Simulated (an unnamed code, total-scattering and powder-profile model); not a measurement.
## One structure, several PDFs: Mg2V2Bi

Space group I4/mmm (no. 139), a = 4.1384 Å, c = 12.1375 Å.

| site | atom | x | y | z |
| --- | --- | --- | --- | --- |
| 2a | Bi | 0 | 0 | 0 |
| 4e | V | 1/2 | 1/2 | 0.0716 |
| 4d | Mg | 1/2 | 0 | 1/4 |

The structure is made up (other elements in a known structure type) and was relaxed with DFT (PBEsol) in that symmetry; it need not be stable.

G(r) = 4πr[ρ(r) − ρ₀] is calculated in real space: each pair gives a Gaussian of variance (Ui + Uj)(1 − δ₂/r² + Qbroad²r²) and weight bi bj/⟨b⟩², damped by exp(−(Qdamp r)²/2) and cut at Qmax. Base settings: X-ray weights (bi = Z), Uiso Bi 0.0042, V 0.0082, Mg 0.0077 Å², Qmax 27 Å⁻¹, Qdamp 0.03 Å⁻¹, Qbroad 0.02 Å⁻¹, δ₂ 0 Å², r up to 15.0 Å.

Maxima of clear prominence from the shortest distance on (24 at most), r in Å (G in Å⁻²): 3.04 (6.8), 3.67 (1.1), 4.14 (4.5), 5.53 (1.2), 5.86 (1.8), 6.68 (12.4), 8.05 (1.8), 8.93 (11.6), 9.77 (-3.1), 10.66 (9.5), 11.64 (3.4), 12.15 (6.1), 13.05 (2.8), 13.50 (8.6), 14.68 (3.8).

Change: Uiso to Bi 0.0084, V 0.0164, Mg 0.0154.

Maxima: 3.04 (4.4), 3.67 (0.2), 4.14 (2.7), 5.83 (0.9), 6.69 (9.1), 8.07 (1.3), 8.95 (8.3), 10.67 (6.4), 11.65 (1.8), 12.16 (3.4), 13.00 (1.9), 13.50 (5.5), 14.69 (2.4). Against the base, the maximum nearest 3.04 Å goes from 6.8 to 4.4 Å⁻² (shells may merge or split there), the r.m.s. of G beyond 10.5 Å goes from 3.45 to 2.53 and the largest change of G is -3.2 Å⁻², at 6.7 Å. Widths go as √(Ui + Uj), so peaks sink and close shells merge.

Change: Uiso to Bi 0.0168, V 0.0328, Mg 0.0308.

Maxima: 3.04 (2.6), 4.13 (1.5), 5.76 (0.5), 6.69 (6.1), 8.09 (0.7), 8.98 (5.9), 10.67 (3.8), 12.15 (1.7), 13.48 (3.3), 14.69 (1.2). Against the base, the maximum nearest 3.04 Å goes from 6.8 to 2.6 Å⁻² (shells may merge or split there), the r.m.s. of G beyond 10.5 Å goes from 3.45 to 1.71 and the largest change of G is -6.2 Å⁻², at 6.7 Å. Widths go as √(Ui + Uj), so peaks sink and close shells merge.

Measured cost of a run of the study that this comes from (unnamed code, cell relaxation, PBEsol, spin-polarised, Mg2V2Bi, 5 atoms, k-mesh 9×9×9, cutoff 420 eV): 1.8 min on 4 threads of Intel Xeon 6975P-C (Granite Rapids), shared host.

[A formula made up here can match a known compound.]
